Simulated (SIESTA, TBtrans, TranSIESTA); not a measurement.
# Transport through W chain with an S atom bridging one bond (relaxed at zero bias, lead layers held), part 4 of 6

Wanted: T(E) and the current-voltage curve of W chain with an S atom bridging one bond (relaxed at zero bias, lead layers held). The current runs along the third cell vector; the first and last atoms are layers of the leads.

SIESTA 5.4.2, TranSIESTA 5.4.2 and TBtrans 5.4.2; PBEsol, numerical atomic orbitals (DZP), PseudoDojo norm-conserving files converted to PSML; Green functions with half-infinite leads (the session's first sound run).

So far, transmission at the Fermi level: step 5 (T(E) at 0 V, case first run) 4.17; step 7 (bias 0.25 V) 4.17. Also open channels of the lead: step 5 6.00.

## Step 9: Transmission and current under bias, case first run, bias 0.5 V

This step: PBEsol, numerical atomic orbitals (DZP), PseudoDojo norm-conserving files converted to PSML; open system by non-equilibrium Green functions (TBtrans 5.4.2).

The input, TBT.fdf:

```
TS.Voltage 0.5 eV
%block TBT.k
  1 0 0 0.0
  0 1 0 0.0
  0 0 1 0.0
%endblock TBT.k
%block TBT.Contour.line
  from -2.0125 eV to 2.0125 eV
  delta 0.025 eV
  method mid-rule
%endblock TBT.Contour.line
TBT.T.Bulk true
TBT.DOS.Gf true
TBT.T.Eig 3
TBT.Elecs.Eta 0.0001 eV
TBT.DOS.A true
TBT.Current.Orb true
%include DEV.fdf
```

The run is started by

```
$ OMP_NUM_THREADS=1 mpirun -n 4 tbtrans TBT.fdf > main.tbt0.5.out
```

What it wrote:

```text
[set-up: chosen lines alone; mixer, timer, moment and ruler lines and repeats of a warning are left out throughout]
                           *  WELCOME TO TBtrans  *
reinit: Reading from file TBT.fdf
reinit: System Label: DEV
tbt: Number of transport k-points = 1
tbt: Electronic temperature (reference)             =  300.0000 K
tbt: Voltage                                        =    0.5000 Volts
tbt:           >> Electrodes <<
tbt: >> Left
tbt:   Chemical shift                               =    0.250000 eV
tbt:   Electronic temperature                       =  300.000000 K
[...]
tbt:   Chemical shift                               =   -0.250000 eV
tbt:   Electronic temperature                       =  300.000000 K
tbt:   Electrode self-energy imaginary Eta          =  0.1000E-03 eV
ts:              >> TBtrans contour <<
 Left principal cell is perfect!
 Right principal cell is perfect!
Region (5): [A]-device
  [ 5 -- 9 ]
  [ 1 -- 4 ]
  [ 5 -- 8 ]
  [ 10 -- 13 ]
  [ 6 -- 9 ]
Region (2): [TRI] device region
tbt: [memory] sum of electrode and sparse: 1.255 MB
tbt: Estimated file size of DEV.TBT.nc: 4.680 MB
[...]
Currents (ensure entire Fermi function window):
Left -> Right, V [V] / I [A]: 0.500000     V / 0.803320E-04 A
Left -> Right, V [V] / P [W]: 0.500000     V / -.201531E-04 W
```

It took 2.7 s on 4 MPI ranks of Arm Neoverse V2, shared host; peak memory 0.19 GiB.

One spin; bias 0.5 V. Table of transmission by energy, zero at the mean Fermi level:

```csv
energy (eV),transmission
-2.000,2.66
-1.800,2.75
-1.600,2.82
-1.400,2.87
-1.200,2.90
-1.000,3.00
-0.800,3.59
-0.600,3.78
-0.400,4.12
-0.200,4.17
-0.175,4.17
0.000,4.16
0.200,4.11
0.400,4.04
0.600,3.94
0.800,3.83
1.000,3.69
1.200,3.49
1.400,3.17
1.600,2.31
1.800,1.78
2.000,1.08
```

The current is 161 μA for both spins, so I/V is 4.15 G0. TBtrans prints one spin, half of that. By hand: Landauer's sum over the window from -0.25 to 0.25 eV: T at five even points is 4.17, 4.17, 4.16, 4.13, 4.09, Simpson's rule gives a mean of 4.15, and I ≈ 77.48 µS × 4.15 × 0.5 V = 161 μA, with sharp Fermi edges.

## Step 10: The open system under bias, case first run, bias 0.75 V

This step: PBEsol, numerical atomic orbitals (DZP), PseudoDojo norm-conserving files converted to PSML; open system by non-equilibrium Green functions (TranSIESTA 5.4.2).

The bias moves on to 0.75 V from the last converged density.

The input, DEV.fdf:

```
SystemLabel DEV
NumberOfAtoms 13
NumberOfSpecies 2
%block ChemicalSpeciesLabel
  1 74 W
  2 16 S
%endblock ChemicalSpeciesLabel
LatticeConstant 1.0 Ang
%block LatticeVectors
  9.000000 0.000000 0.000000
  0.000000 9.000000 0.000000
  0.000000 0.000000 27.200000
%endblock LatticeVectors
AtomicCoordinatesFormat Ang
%block AtomicCoordinatesAndAtomicSpecies
  4.500000 4.500000 1.125000 1
  4.500000 4.500000 3.375000 1
  4.500000 4.500000 5.625000 1
  4.500000 4.500000 7.875000 1
  4.422304 4.500000 10.138514 1
  4.454104 4.500000 12.398381 1
  6.400418 4.500000 13.600055 2
  4.454080 4.500000 14.800902 1
  4.422296 4.500000 17.061352 1
  4.500000 4.500000 19.325000 1
  4.500000 4.500000 21.575000 1
  4.500000 4.500000 23.825000 1
  4.500000 4.500000 26.075000 1
%endblock AtomicCoordinatesAndAtomicSpecies
XC.Functional GGA
XC.Authors PBEsol
PAO.BasisSize DZP
PAO.EnergyShift 0.01 Ry
PAO.SplitNorm 0.15
Mesh.Cutoff 300 Ry
ElectronicTemperature 300 K
Spin non-polarized
MaxSCFIterations 120
SCF.MustConverge true
SCF.DM.Tolerance 0.002
SCF.H.Tolerance 0.03 eV
TS.SCF.DM.Tolerance 0.0001
TS.SCF.H.Tolerance 3.675e-04 Ry
SCF.Mixer.Method Pulay
SCF.Mixer.Weight 0.1
SCF.Mixer.History 4
WriteMullikenPop 1
%block kgrid.MonkhorstPack
  1 0 0 0.0
  0 1 0 0.0
  0 0 6 0.0
%endblock kgrid.MonkhorstPack
%block TS.Elecs
  Left
  Right
%endblock TS.Elecs
%block TS.Elec.Left
  HS ELEC.TSHS
  DM-init bulk
  chemical-potential Left
  semi-inf-direction -A3
  electrode-position 1
  bulk true
  Eta 0.0001 eV
  Out-of-core true
  tbt.Out-of-core false
%endblock TS.Elec.Left
%block TS.Elec.Right
  HS ELEC.TSHS
  DM-init bulk
  chemical-potential Right
  semi-inf-direction +A3
  electrode-position end -1
  bulk true
  Eta 0.0001 eV
  Out-of-core true
  tbt.Out-of-core false
%endblock TS.Elec.Right
%block TS.ChemPots
  Left
  Right
%endblock TS.ChemPots
%block TS.ChemPot.Left
  mu V/2
  contour.eq
    begin
      C-Left
      T-Left
    end
%endblock TS.ChemPot.Left
%block TS.Contour.C-Left
  part circle
  from -100.0 eV + V/2 to -10 kT + V/2
  points 40
  method g-legendre
%endblock TS.Contour.C-Left
%block TS.Contour.T-Left
  part tail
  from prev to inf
  points 10
  method g-fermi
%endblock TS.Contour.T-Left
%block TS.ChemPot.Right
  mu -V/2
  contour.eq
    begin
      C-Right
      T-Right
    end
%endblock TS.ChemPot.Right
%block TS.Contour.C-Right
  part circle
  from -100.0 eV - V/2 to -10 kT - V/2
  points 40
  method g-legendre
%endblock TS.Contour.C-Right
%block TS.Contour.T-Right
  part tail
  from prev to inf
  points 10
  method g-fermi
%endblock TS.Contour.T-Right
TS.Elecs.Neglect.Principal true
TS.Contours.Eq.Pole 2.5 eV
%block TS.Contours.nEq
  neq
%endblock TS.Contours.nEq
%block TS.Contour.nEq.neq
  part line
  from -|V|/2 - 5 kT to |V|/2 + 5 kT
  delta 0.02 eV
  method mid-rule
%endblock TS.Contour.nEq.neq
SaveElectrostaticPotential true
DM.UseSaveDM true
SolutionMethod transiesta
TS.Voltage 0.75 eV
TS.SCF.dQ.Converge false
TS.Contours.nEq.Eta 0.005 eV
```

The run is started by

```
$ OMP_NUM_THREADS=1 mpirun -n 4 siesta DEV.fdf > main.scf0.75.out
```

What it wrote:

```text
[...]
initatomlists: Number of atoms, orbitals, and projectors:     13   241   402
siesta: k-grid: Number of k-points = 4
ts: Voltage                                         =    0.7500 Volts
Attempting to read DM, EDM from TSDE file... Succeeded...
InitMesh: MESH = 96 x 96 x 288 = 2654208
[...]
iscf     Eharris(eV)        E_KS(eV)     FreeEng(eV)     dDmax    Ef(eV) dHmax(eV)
[...]
ts-scf:   17   -32186.067207   -32186.083421   -32186.083421  0.000302 -3.754792  0.011391
ts-q:    60.763    54.554     1.336    54.554     1.333 -0.151E-01
[...]
ts-q:    60.762    54.554     1.336    54.554     1.333 -0.154E-01
ts-scf:   20   -32186.093202   -32186.098623   -32186.098623  0.000098 -3.754792  0.003584
[...]
SCF Convergence by DM+H criterion
max |DM_out - DM_in|         :     0.0000975395
max |H_out - H_in|      (eV) :     0.0035838919
     Q(TS) - Q(dev)          :    -0.0154079176
SCF cycle converged after 20 iterations
Total charge                  [Q]  :    173.98459
Excess charge                [dQ]  : -1.54079E-02
siesta:         Total =  -24968.132064
siesta:         Fermi =      -3.754792
dhscf: Vacuum level (max, mean) =    0.342632   -0.023222 eV
Job completed
```

Run time: 19 s. Hardware: 4 MPI ranks; peak memory 1 GiB.

Electrostatic, mean over the points within 1.5 Å of the atoms' projections. The potential energy less that at 0 V, bias 0.75 V by z:

z (Å), potential energy less that at 0 V, bias 0.75 V (eV) and a bar from the least value:
```
        0      0.375 ##############################
        1      0.363 ##############################
        2      0.352 #############################
        3      0.340 #############################
        4      0.329 ############################
        5      0.321 ############################
        6      0.317 ############################
        7      0.326 ############################
        8      0.326 ############################
        9      0.294 ###########################
       10      0.158 #####################
       11      0.102 ###################
       12      0.101 ###################
       13      0.017 ################
       14      0.002 ###############
       15     -0.100 ###########
       16     -0.127 ##########
       17     -0.227 ######
       18     -0.320 ##
       19     -0.356 #
       20     -0.345 #
       21     -0.330 ##
       22     -0.329 ##
       23     -0.334 ##
       24     -0.343 #
       25     -0.353 #
       26     -0.364 
       27     -0.375
```

The open region is not held to a fixed charge; it ends 0.015 electron under neutrality, which is small. Over a third of the bias falls in the electrode layers or within 2 Å of them; a longer scattering region was not tried.

## Step 11: Transmission and current under bias, case first run, bias 0.75 V

This step: PBEsol, numerical atomic orbitals (DZP), PseudoDojo norm-conserving files converted to PSML; open system by non-equilibrium Green functions (TBtrans 5.4.2).

Edit TBT.fdf of step 9 so:

```diff
@@ -1,2 +1,2 @@
-TS.Voltage 0.5 eV
+TS.Voltage 0.75 eV
 %block TBT.k
```

The run is started by

```
$ OMP_NUM_THREADS=1 mpirun -n 4 tbtrans TBT.fdf > main.tbt0.75.out
```

What it wrote:

```text
[set-up: chosen lines alone; mixer, timer, moment and ruler lines and repeats of a warning are left out throughout]
                           *  WELCOME TO TBtrans  *
reinit: Reading from file TBT.fdf
reinit: System Label: DEV
tbt: Number of transport k-points = 1
tbt: Electronic temperature (reference)             =  300.0000 K
tbt: Voltage                                        =    0.7500 Volts
tbt:           >> Electrodes <<
tbt: >> Left
tbt:   Chemical shift                               =    0.375000 eV
tbt:   Electronic temperature                       =  300.000000 K
[...]
tbt:   Chemical shift                               =   -0.375000 eV
tbt:   Electronic temperature                       =  300.000000 K
tbt:   Electrode self-energy imaginary Eta          =  0.1000E-03 eV
ts:              >> TBtrans contour <<
 Left principal cell is perfect!
 Right principal cell is perfect!
Region (5): [A]-device
  [ 5 -- 9 ]
  [ 1 -- 4 ]
  [ 5 -- 8 ]
  [ 10 -- 13 ]
  [ 6 -- 9 ]
Region (2): [TRI] device region
tbt: [memory] sum of electrode and sparse: 1.255 MB
tbt: Estimated file size of DEV.TBT.nc: 4.680 MB
[...]
Currents (ensure entire Fermi function window):
Left -> Right, V [V] / I [A]: 0.750000     V / 0.119018E-03 A
Left -> Right, V [V] / P [W]: 0.750000     V / -.447245E-04 W
```

Elapsed: 2.7 s, on 4 MPI ranks; peak memory 0.19 GiB.

One spin; bias 0.75 V. The transmission by energy, zero at the mean Fermi level:

energy (eV), transmission and a bar from the least value:
```
   -2.000       2.60 ###############
   -1.900       2.69 ################
   -1.800       2.74 ################
   -1.700       2.78 #################
   -1.600       2.81 #################
   -1.500       2.84 #################
   -1.400       2.86 #################
   -1.300       2.88 ##################
   -1.200       2.90 ##################
   -1.100       2.93 ##################
   -1.000       3.14 ####################
   -0.900       3.34 ######################
   -0.800       3.53 ########################
   -0.700       3.66 #########################
   -0.600       3.74 ##########################
   -0.500       3.79 ##########################
   -0.400       3.82 ##########################
   -0.300       4.20 ##############################
   -0.200       4.17 ##############################
   -0.100       4.14 #############################
    0.000       4.12 #############################
    0.100       4.09 #############################
    0.200       4.07 #############################
    0.300       4.05 #############################
    0.400       4.02 ############################
    0.500       3.99 ############################
    0.600       3.96 ############################
    0.700       3.91 ###########################
    0.800       3.86 ###########################
    0.900       3.80 ##########################
    1.000       3.72 #########################
    1.100       3.62 #########################
    1.200       3.50 #######################
    1.300       3.34 ######################
    1.400       3.08 ####################
    1.500       2.45 ##############
    1.600       2.17 ###########
    1.700       1.90 ########
    1.800       1.57 #####
    1.900       1.12 #
    2.000       1.00
```

The current is 238 μA for both spins, so I/V is 4.10 G0. TBtrans prints one spin, half of that.

## Step 12: Transmission and current under bias, case first run, bias 1 V

The self-consistent run for this step, of the same form as before, is left out; it ended after 20 cycles with 0.024 electron out of balance.

Edit TBT.fdf of step 11 so:

```diff
@@ -1,2 +1,2 @@
-TS.Voltage 0.75 eV
+TS.Voltage 1.0 eV
 %block TBT.k
```

The run is started by

```
$ OMP_NUM_THREADS=1 mpirun -n 4 tbtrans TBT.fdf > main.tbt1.out
```

What it wrote:

```text
[set-up: chosen lines alone; mixer, timer, moment and ruler lines and repeats of a warning are left out throughout]
                           *  WELCOME TO TBtrans  *
reinit: Reading from file TBT.fdf
reinit: System Label: DEV
tbt: Number of transport k-points = 1
tbt: Electronic temperature (reference)             =  300.0000 K
tbt: Voltage                                        =    1.0000 Volts
tbt:           >> Electrodes <<
tbt: >> Left
tbt:   Chemical shift                               =    0.500000 eV
tbt:   Electronic temperature                       =  300.000000 K
[...]
tbt:   Chemical shift                               =   -0.500000 eV
tbt:   Electronic temperature                       =  300.000000 K
tbt:   Electrode self-energy imaginary Eta          =  0.1000E-03 eV
ts:              >> TBtrans contour <<
 Left principal cell is perfect!
 Right principal cell is perfect!
Region (5): [A]-device
  [ 5 -- 9 ]
  [ 1 -- 4 ]
  [ 5 -- 8 ]
  [ 10 -- 13 ]
  [ 6 -- 9 ]
Region (2): [TRI] device region
tbt: [memory] sum of electrode and sparse: 1.255 MB
tbt: Estimated file size of DEV.TBT.nc: 4.680 MB
[...]
Currents (ensure entire Fermi function window):
Left -> Right, V [V] / I [A]:  1.00000     V / 0.147996E-03 A
Left -> Right, V [V] / P [W]:  1.00000     V / -.723602E-04 W
```

Run time: 2.8 s. Hardware: 4 MPI ranks; peak memory 0.19 GiB.

One spin; bias 1 V. The transmission by energy, zero at the mean Fermi level:

```csv
energy (eV),transmission
-2.000,2.13
-1.900,2.40
-1.800,2.63
-1.700,2.71
-1.600,2.77
-1.500,2.81
-1.400,2.84
-1.300,2.86
-1.200,2.93
-1.100,3.07
-1.000,3.27
-0.900,3.48
-0.800,3.63
-0.700,3.72
-0.600,3.77
-0.500,3.80
-0.450,3.81
-0.400,3.78
-0.300,3.36
-0.200,3.63
-0.100,3.87
0.000,3.92
0.100,3.95
0.200,3.97
0.300,3.98
0.400,3.99
0.450,3.99
0.500,3.99
0.600,3.97
0.700,3.94
0.800,3.87
0.900,3.78
1.000,3.66
1.100,3.52
1.200,3.35
1.300,3.05
1.400,2.42
1.500,2.11
1.600,1.82
1.700,1.45
1.800,1.09
1.900,0.994
2.000,0.994
```

The current is 296 μA for both spins, so I/V is 3.82 G0. TBtrans prints one spin, half of that.

## Step 13: Transmission and current under bias, case first run, bias 1.25 V

The self-consistent run for this step, of the same form as before, is left out; it ended after 20 cycles with 0.030 electron out of balance.

Edit TBT.fdf of step 12 so:

```diff
@@ -1,2 +1,2 @@
-TS.Voltage 1.0 eV
+TS.Voltage 1.25 eV
 %block TBT.k
```

The run is started by

```
$ OMP_NUM_THREADS=1 mpirun -n 4 tbtrans TBT.fdf > main.tbt1.25.out
```

What it wrote:

```text
[set-up: chosen lines alone; mixer, timer, moment and ruler lines and repeats of a warning are left out throughout]
                           *  WELCOME TO TBtrans  *
reinit: Reading from file TBT.fdf
reinit: System Label: DEV
tbt: Number of transport k-points = 1
tbt: Electronic temperature (reference)             =  300.0000 K
tbt: Voltage                                        =    1.2500 Volts
tbt:           >> Electrodes <<
tbt: >> Left
tbt:   Chemical shift                               =    0.625000 eV
tbt:   Electronic temperature                       =  300.000000 K
[...]
tbt:   Chemical shift                               =   -0.625000 eV
tbt:   Electronic temperature                       =  300.000000 K
tbt:   Electrode self-energy imaginary Eta          =  0.1000E-03 eV
ts:              >> TBtrans contour <<
 Left principal cell is perfect!
 Right principal cell is perfect!
Region (5): [A]-device
  [ 5 -- 9 ]
  [ 1 -- 4 ]
  [ 5 -- 8 ]
  [ 10 -- 13 ]
  [ 6 -- 9 ]
Region (2): [TRI] device region
tbt: [memory] sum of electrode and sparse: 1.255 MB
tbt: Estimated file size of DEV.TBT.nc: 4.680 MB
[...]
Currents (ensure entire Fermi function window):
Left -> Right, V [V] / I [A]:  1.25000     V / 0.178957E-03 A
Left -> Right, V [V] / P [W]:  1.25000     V / -.109164E-03 W
```

Wall time 2.7 s (4 MPI ranks); peak memory 0.19 GiB.

One spin; bias 1.25 V. Transmission against energy, zero at the mean Fermi level:

energy (eV), transmission and a bar from the least value:
```
   -2.000       2.13 ###########
   -1.900       2.03 ##########
   -1.800       1.79 ########
   -1.700       2.59 ################
   -1.600       2.70 #################
   -1.500       2.77 ##################
   -1.400       2.81 ##################
   -1.300       2.87 ###################
   -1.200       2.97 ####################
   -1.100       3.11 #####################
   -1.000       3.31 #######################
   -0.900       3.50 #########################
   -0.800       3.63 ###########################
   -0.700       3.71 ###########################
   -0.600       3.76 ############################
   -0.500       3.78 ############################
   -0.475       3.79 ############################
   -0.400       3.73 ############################
   -0.300       3.33 ########################
   -0.200       3.18 ######################
   -0.100       2.96 ####################
    0.000       3.71 ###########################
    0.100       3.82 ############################
    0.200       3.88 #############################
    0.300       3.93 ##############################
    0.400       3.96 ##############################
    0.500       3.97 ##############################
    0.550       3.98 ##############################
    0.600       3.97 ##############################
    0.700       3.94 ##############################
    0.800       3.86 #############################
    0.900       3.74 ############################
    1.000       3.60 ##########################
    1.100       3.44 #########################
    1.200       2.85 ###################
    1.300       2.51 ###############
    1.400       2.20 ############
    1.500       1.87 #########
    1.600       1.33 ###
    1.700       1.08 #
    1.800       0.99 
    1.900       0.99 
    2.000       0.99
```

The current is 358 μA for both spins, so I/V is 3.70 G0. TBtrans prints one spin, half of that. By hand: Landauer's sum over the window from -0.625 to 0.625 eV: T at five even points is 3.75, 3.32, 3.71, 3.93, 3.97, Simpson's rule gives a mean of 3.68, and I ≈ 77.48 µS × 3.68 × 1.25 V = 356 μA, with sharp Fermi edges.

## Step 14: Transmission and current under bias, case first run, bias 1.5 V

The self-consistent run for this step, of the same form as before, is left out; it ended after 17 cycles with 0.035 electron out of balance.

Edit TBT.fdf of step 13 so:

```diff
@@ -1,2 +1,2 @@
-TS.Voltage 1.25 eV
+TS.Voltage 1.5 eV
 %block TBT.k
```

The run is started by

```
$ OMP_NUM_THREADS=1 mpirun -n 4 tbtrans TBT.fdf > main.tbt1.5.out
```

What it wrote:

```text
[set-up: chosen lines alone; mixer, timer, moment and ruler lines and repeats of a warning are left out throughout]
                           *  WELCOME TO TBtrans  *
reinit: Reading from file TBT.fdf
reinit: System Label: DEV
tbt: Number of transport k-points = 1
tbt: Electronic temperature (reference)             =  300.0000 K
tbt: Voltage                                        =    1.5000 Volts
tbt:           >> Electrodes <<
tbt: >> Left
tbt:   Chemical shift                               =    0.750000 eV
tbt:   Electronic temperature                       =  300.000000 K
[...]
tbt:   Chemical shift                               =   -0.750000 eV
tbt:   Electronic temperature                       =  300.000000 K
tbt:   Electrode self-energy imaginary Eta          =  0.1000E-03 eV
ts:              >> TBtrans contour <<
 Left principal cell is perfect!
 Right principal cell is perfect!
Region (5): [A]-device
  [ 5 -- 9 ]
  [ 1 -- 4 ]
  [ 5 -- 8 ]
  [ 10 -- 13 ]
  [ 6 -- 9 ]
Region (2): [TRI] device region
tbt: [memory] sum of electrode and sparse: 1.255 MB
tbt: Estimated file size of DEV.TBT.nc: 4.680 MB
[...]
Currents (ensure entire Fermi function window):
Left -> Right, V [V] / I [A]:  1.50000     V / 0.210809E-03 A
Left -> Right, V [V] / P [W]:  1.50000     V / -.154798E-03 W
```

The job ended after 2.7 s (4 MPI ranks; peak memory 0.2 GiB).

One spin; bias 1.5 V. The transmission by energy, zero at the mean Fermi level:

```csv
energy (eV),transmission
-2.000,2.13
-1.800,1.97
-1.600,2.55
-1.400,2.79
-1.200,2.96
-1.000,3.30
-0.800,3.59
-0.600,3.71
-0.450,3.76
-0.400,3.74
-0.200,3.24
0.000,2.99
0.200,3.78
0.400,3.91
0.600,3.96
0.800,3.86
1.000,3.58
1.200,2.67
1.400,2.03
1.600,1.07
1.800,0.991
2.000,0.990
```

The current is 422 μA for both spins, so I/V is 3.63 G0. TBtrans prints one spin, half of that.

[end of part 4 of 6]

[Logs are printed without paths, hosts, clocks, repeated set-up lines and the standing remarks that a program may print on its own settings, such as how far it seeks lower states.]

[Hosts, paths, dates, database ids (printed as entryN), source tags and the programs' standing remarks are cut or masked in the printed files.]

[The hand estimate by Mott's formula is printed only where it lies within 25 % of the full integral.]
